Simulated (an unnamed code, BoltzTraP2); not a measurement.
## Rb3SI (invented, antiperovskite type): deformation potentials from strained cells

Wanted: volume and shear deformation potentials of Rb3SI (invented, antiperovskite type), with elastic constants from the same runs. The cell was relaxed beforehand at this level; its volume lies 25.2 % under that of the starting entry.

Program: the unnamed code. Level of theory: DFT LDA, scalar-relativistic, plane waves, PAW. Results are calculated unless marked as measured.

## Step 1: Starting point

The structure is cubic, space group Pm-3m (No. 221). Conventional cell: a = 6.100 Å, b = 6.100 Å, c = 6.100 Å, α = 90.00°, β = 90.00°, γ = 90.00°. Nearest to I lie 12 Rb at 4.31 Å. S has 6 Rb at 3.05 Å nearest. Rb has 2 S at 3.05 Å and 8 Rb at 4.31 Å and 4 I at 4.31 Å nearest. Farther neighbours and most contacts between anions are not listed.

As a file:

```cif
data_structure
_symmetry_space_group_name_H-M 'Pm-3m'
_symmetry_Int_Tables_number 221
_cell_length_a 6.0996
_cell_length_b 6.0996
_cell_length_c 6.0996
_cell_angle_alpha 90.000
_cell_angle_beta 90.000
_cell_angle_gamma 90.000
_cell_volume 226.94
loop_
_atom_site_label
_atom_site_type_symbol
_atom_site_symmetry_multiplicity
_atom_site_Wyckoff_symbol
_atom_site_fract_x
_atom_site_fract_y
_atom_site_fract_z
_atom_site_occupancy
I1 I 1 a 0.00000 0.00000 0.00000 1
S1 S 1 b 0.50000 0.50000 0.50000 1
Rb1 Rb 3 c 0.50000 0.50000 0.00000 1
```

## Step 2: Tighter thresholds

The runs that follow take small differences, which need a base closer to rest than an ordinary relaxation gives.

input.yaml reads:

```yaml
crystal:
  lattice:
    - [6.0996100136, 0.0, 0.0]
    - [0.0, 6.0996100136, 0.0]
    - [0.0, 0.0, 6.0996100136]
  atoms:
    - { symbol: I, position: [0.0, 0.0, 0.0] }
    - { symbol: S, position: [0.5, 0.5, 0.5] }
    - { symbol: Rb, position: [0.5, 0.5, 0.0] }
    - { symbol: Rb, position: [0.5, 0.0, 0.5] }
    - { symbol: Rb, position: [0.0, 0.5, 0.5] }
kpoints:
  mp_grid: { grid: [6, 6, 6] }
hamiltonian:
  xc: lda
scf:
  occupations: { method: fixed }
output:
  forces: true
  stress: true
  eigenvalues: true
relax:
  adjacent_minimum: "off"
  f_tol: 0.001
  max_steps: 60
  cell: { stress_tol: 0.01 }
```

Run with:

```
$ dft run input.yaml --threads 4 --pin off --max-ram 9216MiB --backend cpu --events-out ev --progress --plain --runs-dir out
```

Numbers of over 12 decimals in the logs are rounded to 6 here.

The log of the run:

```text
Engine: dft, x86_64-unknown-linux-gnu
Pseudopotentials: kind: paw
Pseudopotential: I, paw, valence charge 17, recommended cutoff 420 eV (normal), I.paw
Pseudopotential: S, paw, valence charge 6, recommended cutoff 420 eV (normal), S.paw
Pseudopotential: Rb, paw, valence charge 9, recommended cutoff 420 eV (normal), Rb.paw
Functional definition: SPW92
  exchange = slater_x
  correlation = pw_c
[...]
F+E_penalty+E_count = -17743.25772583 eV   max|allowed force component| = 1.476e-29 eV/Å   (the final SCF, on the basis selected at the relaxed cell)
  cell:  # Å, volume = 226.8514 Å³
    - [6.098839, 0, 0.0]
    - [0, 6.098839, 0.0]
    - [0.0, 0.0, 6.098839]
  atoms:
    - { symbol: I, position: [0, 0, 0] }
    - { symbol: S, position: [0.5, 0.5, 0.5] }
    - { symbol: Rb, position: [0.5, 0.5, 0] }
    - { symbol: Rb, position: [0.5, 0, 0.5] }
    - { symbol: Rb, position: [0, 0.5, 0.5] }
[key lines of the parts left out:]
SCF converged after 8 iterations
Free energy (F): -17743.257726 eV
Fermi energy:    3.270781 eV
P = ⅓ Tr σ = -0.0084 GPa (-0.084 kbar)
```

Wall time 8.3 s (4 threads of Intel Xeon Platinum 8259CL at 2.50GHz (Skylake/Cascade Lake), shared host); peak memory 0.6 GiB; 30 s of CPU time.

Little changed from the start: no atom moved by 0.005 Å and no cell edge by 0.1 %.

This step gave:

| Property | Result |
| --- | --- |
| free energy | -17743.2577 eV |
| pressure | -0.008409 GPa |
| energy per atom | -3548.6515 eV |
| volume per atom | 45.37 Å³ |
| VBM k | 0, 0, 0 |
| CBM k | 0, 0, 0 |
| gap on the ground-state mesh | 1.024 eV |
| direct gap on the ground-state mesh | 1.024 eV |

## Step 3: Curvature at the band edges

Central differences along 13 directions give the curvature at each extremum. Two step lengths are used, which the caption names.

input.yaml reads:

```yaml
crystal:
  lattice:
    - [6.0988386728, 0.0, 0.0]
    - [0.0, 6.0988386728, 0.0]
    - [0.0, 0.0, 6.0988386728]
  atoms:
    - { symbol: I, position: [0.0, 0.0, 0.0] }
    - { symbol: S, position: [0.5, 0.5, 0.5] }
    - { symbol: Rb, position: [0.5, 0.5, 0.0] }
    - { symbol: Rb, position: [0.5, 0.0, 0.5] }
    - { symbol: Rb, position: [0.0, 0.5, 0.5] }
kpoints:
  mp_grid: { grid: [6, 6, 6] }
hamiltonian:
  xc: lda
scf:
  occupations: { method: gaussian, width: 0.01 }
  n_extra_bands: 11
output:
  eigenvalues: true
  eigenstates:
    kpoints:
      - [0.0, 0.0, 0.0]
      - [0.007765283, 0.0, 0.0]
      - [0.0, 0.007765283, 0.0]
      - [0.0, 0.0, 0.007765283]
      - [0.005490884, 0.005490884, 0.0]
      - [0.005490884, -0.005490884, 0.0]
      - [0.005490884, 0.0, 0.005490884]
      - [0.005490884, 0.0, -0.005490884]
      [... 98 more points cut here ...]
checkpoint:
  read: start.run
  write: ck
  compress: false
  write_wavefunctions: false
  write_every: 100000
```

The log of the run:

```text
[...]
Crystal: 5 atoms, lattice volume = 226.851 Å³
Basis set: ecut = 420 eV, 4385 PW (Γ)
Bands: 36, of which v1, the nominal top of the filled ones, is band 25 counted from 1 (24 counted from 0)
Symmetry: 48 space group operations
[...]
k-points: 20 of 216
[...]
--- Band table (eV; the first three rows and the last of 20) ---
  k-point 0: bands = [... 21 lower, 1.0261, 3.2708, 3.2708, 3.2708, 4.2946, 5.8784, 5.8784, 6.8548, ... 7 higher]
  k-point 1: bands = [... 21 lower, 1.0160, 2.9599, 3.2372, 3.2372, 4.6014, 6.0318, 6.0615, 6.9421, ... 7 higher]
  k-point 2: bands = [... 21 lower, 0.9960, 2.4595, 3.1746, 3.1746, 5.2217, 6.3962, 6.4287, 7.1813, ... 7 higher]
  k-point 19: bands = [... 21 lower, 0.9055, 2.0421, 2.0421, 2.0421, 6.7465, 6.7465, 6.7465, 6.9422, ... 7 higher]
[key lines of the parts left out:]
SCF converged after 3 iterations
Free energy (F): -17743.257726 eV
Fermi energy:    3.782776 eV
```

Run time: 11 s. Hardware: 4 threads; peak memory 0.78 GiB; 41 s of CPU time.

This step gave:

| Property | Result |
| --- | --- |
| gap | 1.024 eV |
| least direct gap at the extrema | 1.024 eV |

Principal masses from central differences at 0.008 and 0.03 1/Å; none where several bands meet, where no mass tensor could be fitted or where the gap at the point is too small for a parabola. Band extrema:

| band | point | k1 | k2 | k3 | valleys in the zone | degeneracy | E - E_VBM (eV) | direct gap there (eV) | m1 (m_e) | m2 (m_e) | m3 (m_e) | DOS mass of one valley (m_e) | conductivity mass (m_e) | non-parabolicity (1/eV) |
| --- | --- | --- | --- | --- | --- | --- | --- | --- | --- | --- | --- | --- | --- | --- |
| conduction | Γ | 0 | 0 | 0 | 1 | 1 | 1.024 | 1.024 | 0.305 | 0.305 | 0.305 | 0.305 | 0.305 | - |
| valence | Γ | 0 | 0 | 0 | 1 | 3 | 0 | 1.024 | - | - | - | - | - | - |

The refined gap is 1.024 eV, within a few meV of the value on the ground-state mesh. The valence top is threefold here, which spin–orbit coupling would split.

## Step 4: Strained cell: uniform, +0.5 %

Uniform scaling of the cell gives the volume potentials and the stiffness against it.

The cell differs from the one that the last finished run ended in (a 6.099 → 6.129 Å, b 6.099 → 6.129 Å, c 6.099 → 6.129 Å).

input.yaml reads:

```yaml
crystal:
  lattice:
    - [6.1293328661, 0.0, 0.0]
    - [0.0, 6.1293328661, 0.0]
    - [0.0, 0.0, 6.1293328661]
  atoms:
    - { symbol: I, position: [0.0, 0.0, 0.0] }
    - { symbol: S, position: [0.5, 0.5, 0.5] }
    - { symbol: Rb, position: [0.5, 0.5, 0.0] }
    - { symbol: Rb, position: [0.5, 0.0, 0.5] }
    - { symbol: Rb, position: [0.0, 0.5, 0.5] }
kpoints:
  mp_grid: { grid: [4, 4, 4] }
hamiltonian:
  xc: lda
scf:
  occupations: { method: gaussian, width: 0.01 }
  n_extra_bands: 9
output:
  forces: true
  stress: true
  eigenvalues: true
  eigenstates: { kpoints: [[0.0, 0.0, 0.0], [0.0, 0.0, 0.0]] }
  write_potential: true
  volumetric_format: npy
```

The log of the run:

```text
[...]
Crystal: 5 atoms, lattice volume = 230.271 Å³
Basis set: ecut = 420 eV, 4457 PW (Γ)
Bands: 34, of which v1, the nominal top of the filled ones, is band 25 counted from 1 (24 counted from 0)
Symmetry: 48 space group operations
[...]
k-points: 10 of 64
[...]
k-point 0: bands = [... 21 lower, 0.9417, 3.1503, 3.1503, 3.1503, 4.1793, 5.7852, 5.7852, 6.7632, ... 5 higher]
  k-point 1: bands = [... 21 lower, 0.9229, 2.5929, 3.0870, 3.0870, 4.7742, 6.1131, 6.1341, 6.9531, ... 5 higher]
  k-point 2: bands = [... 21 lower, 0.9043, 2.1460, 3.0291, 3.0291, 5.5349, 6.2763, 6.6191, 7.2894, ... 5 higher]
  k-point 9: bands = [... 21 lower, 0.8234, 1.9598, 1.9598, 1.9598, 6.6315, 6.6315, 6.6315, 6.8250, ... 5 higher]
[key lines of the parts left out:]
SCF converged after 7 iterations
Free energy (F): -17743.253781 eV
Fermi energy:    3.664880 eV
P = ⅓ Tr σ = -0.2061 GPa (-2.061 kbar)
```

The job ended after 2.1 s (4 threads; peak memory 0.6 GiB; 6.9 s of CPU time).

From the run's Fermi level; bands 1 to 25 are filled. Levels at the listed points:

| k1 | k2 | k3 | band 23 (eV) | band 24 (eV) | band 25 (eV) | band 26 (eV) | band 27 (eV) | band 28 (eV) |
| --- | --- | --- | --- | --- | --- | --- | --- | --- |
| 0 | 0 | 0 | -0.5146 | -0.5146 | -0.5146 | 0.5145 | 2.12 | 2.12 |
| 0 | 0 | 0 | -0.5146 | -0.5146 | -0.5146 | 0.5145 | 2.12 | 2.12 |

The pressure is -0.21 GPa.

The run ends at a pressure of -0.21 GPa.

## Step 5: Strained cell: uniform, -0.5 %

The same strain reversed: the difference of the two runs gives the linear term.

The cell differs from the one that the last finished run ended in (a 6.129 → 6.068 Å, b 6.129 → 6.068 Å, c 6.129 → 6.068 Å).

input.yaml: that of step 4 with these lines changed.

```diff
@@ -2,5 +2,5 @@
   lattice:
-    - [6.1293328661, 0.0, 0.0]
-    - [0.0, 6.1293328661, 0.0]
-    - [0.0, 0.0, 6.1293328661]
+    - [6.0683444794, 0.0, 0.0]
+    - [0.0, 6.0683444794, 0.0]
+    - [0.0, 0.0, 6.0683444794]
   atoms:
```

The log of the run:

```text
[...]
Crystal: 5 atoms, lattice volume = 223.466 Å³
Basis set: ecut = 420 eV, 4385 PW (Γ)
Bands: 34, of which v1, the nominal top of the filled ones, is band 25 counted from 1 (24 counted from 0)
Symmetry: 48 space group operations
[...]
k-points: 10 of 64
[...]
k-point 0: bands = [... 21 lower, 1.1112, 3.4005, 3.4005, 3.4005, 4.4127, 5.9730, 5.9730, 6.9488, ... 5 higher]
  k-point 1: bands = [... 21 lower, 1.0896, 2.8104, 3.3324, 3.3324, 5.0220, 6.3094, 6.3498, 7.1430, ... 5 higher]
  k-point 2: bands = [... 21 lower, 1.0683, 2.3361, 3.2705, 3.2705, 5.7774, 6.5728, 6.8249, 7.4872, ... 5 higher]
  k-point 9: bands = [... 21 lower, 0.9882, 2.1316, 2.1316, 2.1316, 6.8642, 6.8642, 6.8642, 7.0615, ... 5 higher]
[key lines of the parts left out:]
SCF converged after 7 iterations
Free energy (F): -17743.253901 eV
Fermi energy:    3.906682 eV
P = ⅓ Tr σ = 0.2123 GPa (2.123 kbar)
```

The job ended after 2 s (4 threads; peak memory 0.6 GiB; 6.7 s of CPU time).

From the run's Fermi level; bands 1 to 25 are filled. Levels at the listed points:

| k1 | k2 | k3 | band 23 (eV) | band 24 (eV) | band 25 (eV) | band 26 (eV) | band 27 (eV) | band 28 (eV) |
| --- | --- | --- | --- | --- | --- | --- | --- | --- |
| 0 | 0 | 0 | -0.5062 | -0.5062 | -0.5062 | 0.5061 | 2.066 | 2.066 |
| 0 | 0 | 0 | -0.5062 | -0.5062 | -0.5062 | 0.5061 | 2.066 | 2.066 |

The pressure is 0.21 GPa.

The run ends at a pressure of 0.21 GPa.

## Step 6: Strained cell: along z, +0.5 %

A stretch along z lowers the symmetry: it can split degenerate edges and shift valleys on the z axis against those on x and y.

The cell differs from the one that the last finished run ended in (a 6.068 → 6.099 Å, b 6.068 → 6.099 Å, c 6.068 → 6.129 Å).

input.yaml: that of step 5 with these lines changed.

```diff
@@ -2,5 +2,5 @@
   lattice:
-    - [6.0683444794, 0.0, 0.0]
-    - [0.0, 6.0683444794, 0.0]
-    - [0.0, 0.0, 6.0683444794]
+    - [6.0988386728, 0.0, 0.0]
+    - [0.0, 6.0988386728, 0.0]
+    - [0.0, 0.0, 6.1293328661]
   atoms:
```

The log of the run:

```text
[...]
Crystal: 5 atoms, lattice volume = 227.986 Å³
Basis set: ecut = 420 eV, 4425 PW (Γ)
Bands: 34, of which v1, the nominal top of the filled ones, is band 25 counted from 1 (24 counted from 0)
Symmetry: 16 space group operations
[...]
k-points: 18 of 64
[...]
k-point 0: bands = [... 21 lower, 0.9988, 3.2155, 3.2408, 3.2408, 4.2559, 5.8412, 5.8530, 6.8203, ... 5 higher]
  k-point 1: bands = [... 21 lower, 0.9793, 2.6580, 3.1775, 3.1775, 4.8545, 6.1801, 6.1936, 7.0219, ... 5 higher]
  k-point 2: bands = [... 21 lower, 0.9600, 2.2113, 3.1197, 3.1197, 5.6139, 6.3580, 6.6823, 7.3552, ... 5 higher]
  k-point 17: bands = [... 21 lower, 0.8791, 2.0161, 2.0161, 2.0165, 6.7029, 6.7029, 6.7188, 6.9027, ... 5 higher]
[key lines of the parts left out:]
SCF converged after 7 iterations
Free energy (F): -17743.255367 eV
Fermi energy:    3.748422 eV
P = ⅓ Tr σ = -0.0725 GPa (-0.725 kbar)
```

Wall time 2.9 s (4 threads); peak memory 0.63 GiB; 10 s of CPU time.

From the run's Fermi level; bands 1 to 25 are filled. Levels at the listed points:

| k1 | k2 | k3 | band 23 (eV) | band 24 (eV) | band 25 (eV) | band 26 (eV) | band 27 (eV) | band 28 (eV) |
| --- | --- | --- | --- | --- | --- | --- | --- | --- |
| 0 | 0 | 0 | -0.5329 | -0.5076 | -0.5076 | 0.5075 | 2.093 | 2.105 |
| 0 | 0 | 0 | -0.5329 | -0.5076 | -0.5076 | 0.5075 | 2.093 | 2.105 |

At this level the gap is 1.02 eV on the k-mesh of the self-consistent run, which can miss the band edges.

## Step 7: Strained cell: along z, -0.5 %

The same strain reversed: the difference of the two runs gives the linear term.

The cell differs from the one that the last finished run ended in (c 6.129 → 6.068 Å).

input.yaml: that of step 6 with these lines changed.

```diff
@@ -4,3 +4,3 @@
     - [0.0, 6.0988386728, 0.0]
-    - [0.0, 0.0, 6.1293328661]
+    - [0.0, 0.0, 6.0683444794]
   atoms:
```

The log of the run:

```text
[...]
Crystal: 5 atoms, lattice volume = 225.717 Å³
Basis set: ecut = 420 eV, 4385 PW (Γ)
Bands: 34, of which v1, the nominal top of the filled ones, is band 25 counted from 1 (24 counted from 0)
Symmetry: 16 space group operations
[...]
k-points: 18 of 64
[...]
k-point 0: bands = [... 21 lower, 1.0570, 3.3070, 3.3070, 3.3335, 4.3337, 5.9038, 5.9157, 6.8777, ... 5 higher]
  k-point 1: bands = [... 21 lower, 1.0316, 2.7434, 3.2389, 3.2389, 4.9393, 6.2410, 6.2890, 7.0727, ... 5 higher]
  k-point 2: bands = [... 21 lower, 1.0110, 2.2689, 3.1769, 3.1769, 5.6962, 6.4891, 6.7602, 7.4200, ... 5 higher]
  k-point 17: bands = [... 21 lower, 0.9333, 2.0734, 2.0736, 2.0736, 6.7749, 6.7912, 6.7912, 6.9816, ... 5 higher]
[key lines of the parts left out:]
SCF converged after 7 iterations
Free energy (F): -17743.255409 eV
Fermi energy:    3.833644 eV
P = ⅓ Tr σ = 0.0671 GPa (0.671 kbar)
```

It took 3.8 s on 4 threads; peak memory 0.62 GiB; 13 s of CPU time.

From the run's Fermi level; bands 1 to 25 are filled. Levels at the listed points:

| k1 | k2 | k3 | band 23 (eV) | band 24 (eV) | band 25 (eV) | band 26 (eV) | band 27 (eV) | band 28 (eV) |
| --- | --- | --- | --- | --- | --- | --- | --- | --- |
| 0 | 0 | 0 | -0.5266 | -0.5266 | -0.5001 | 0.5001 | 2.07 | 2.082 |
| 0 | 0 | 0 | -0.5266 | -0.5266 | -0.5001 | 0.5001 | 2.07 | 2.082 |

The run ends at a pressure of 0.07 GPa.

## Step 8: Strained cell: shear along [111], +0.5 %

A shear along [111] gives the trigonal potential and C44.

The cell differs from the one that the last finished run ended in (c 6.068 → 6.099 Å, α 90.0 → 89.4°, β 90.0 → 89.4°, γ 90.0 → 89.4°).

input.yaml: that of step 7 with these lines changed.

```diff
@@ -2,5 +2,5 @@
   lattice:
-    - [6.0988386728, 0.0, 0.0]
-    - [0.0, 6.0988386728, 0.0]
-    - [0.0, 0.0, 6.0683444794]
+    - [6.0988386728, 0.0304941934, 0.0304941934]
+    - [0.0304941934, 6.0988386728, 0.0304941934]
+    - [0.0304941934, 0.0304941934, 6.0988386728]
   atoms:
```

The log of the run:

```text
[...]
Crystal: 5 atoms, lattice volume = 226.834 Å³
Basis set: ecut = 420 eV, 4433 PW (Γ)
Bands: 34, of which v1, the nominal top of the filled ones, is band 25 counted from 1 (24 counted from 0)
Symmetry: 12 space group operations
[...]
k-points: 13 of 64
[...]
k-point 0: bands = [... 21 lower, 1.0263, 3.2735, 3.2735, 3.2763, 4.2950, 5.8789, 5.8789, 6.8450, ... 5 higher]
  k-point 1: bands = [... 21 lower, 1.0066, 2.7010, 3.2070, 3.2105, 4.8970, 6.2110, 6.2415, 7.0474, ... 5 higher]
  k-point 2: bands = [... 21 lower, 0.9870, 2.2407, 3.1464, 3.1512, 5.6553, 6.4227, 6.7218, 7.3875, ... 5 higher]
  k-point 12: bands = [... 21 lower, 0.9079, 2.0318, 2.0524, 2.0524, 6.6867, 6.7771, 6.7771, 6.9453, ... 5 higher]
[key lines of the parts left out:]
SCF converged after 7 iterations
Free energy (F): -17743.255478 eV
Fermi energy:    3.785634 eV
P = ⅓ Tr σ = -0.0047 GPa (-0.047 kbar)
```

Wall time 2.4 s (4 threads); peak memory 0.61 GiB; 8 s of CPU time.

(Continued in part 2 of 2.)

[Launcher and loader lines and one remark on files are left out of these logs.]

[Logs are printed without paths, hosts, clocks, repeated set-up lines and the standing remarks that a program may print on its own settings, such as how far it seeks lower states.]

[Hosts, paths, dates, database ids (printed as entryN), source tags and the programs' standing remarks are cut or masked in the printed files.]
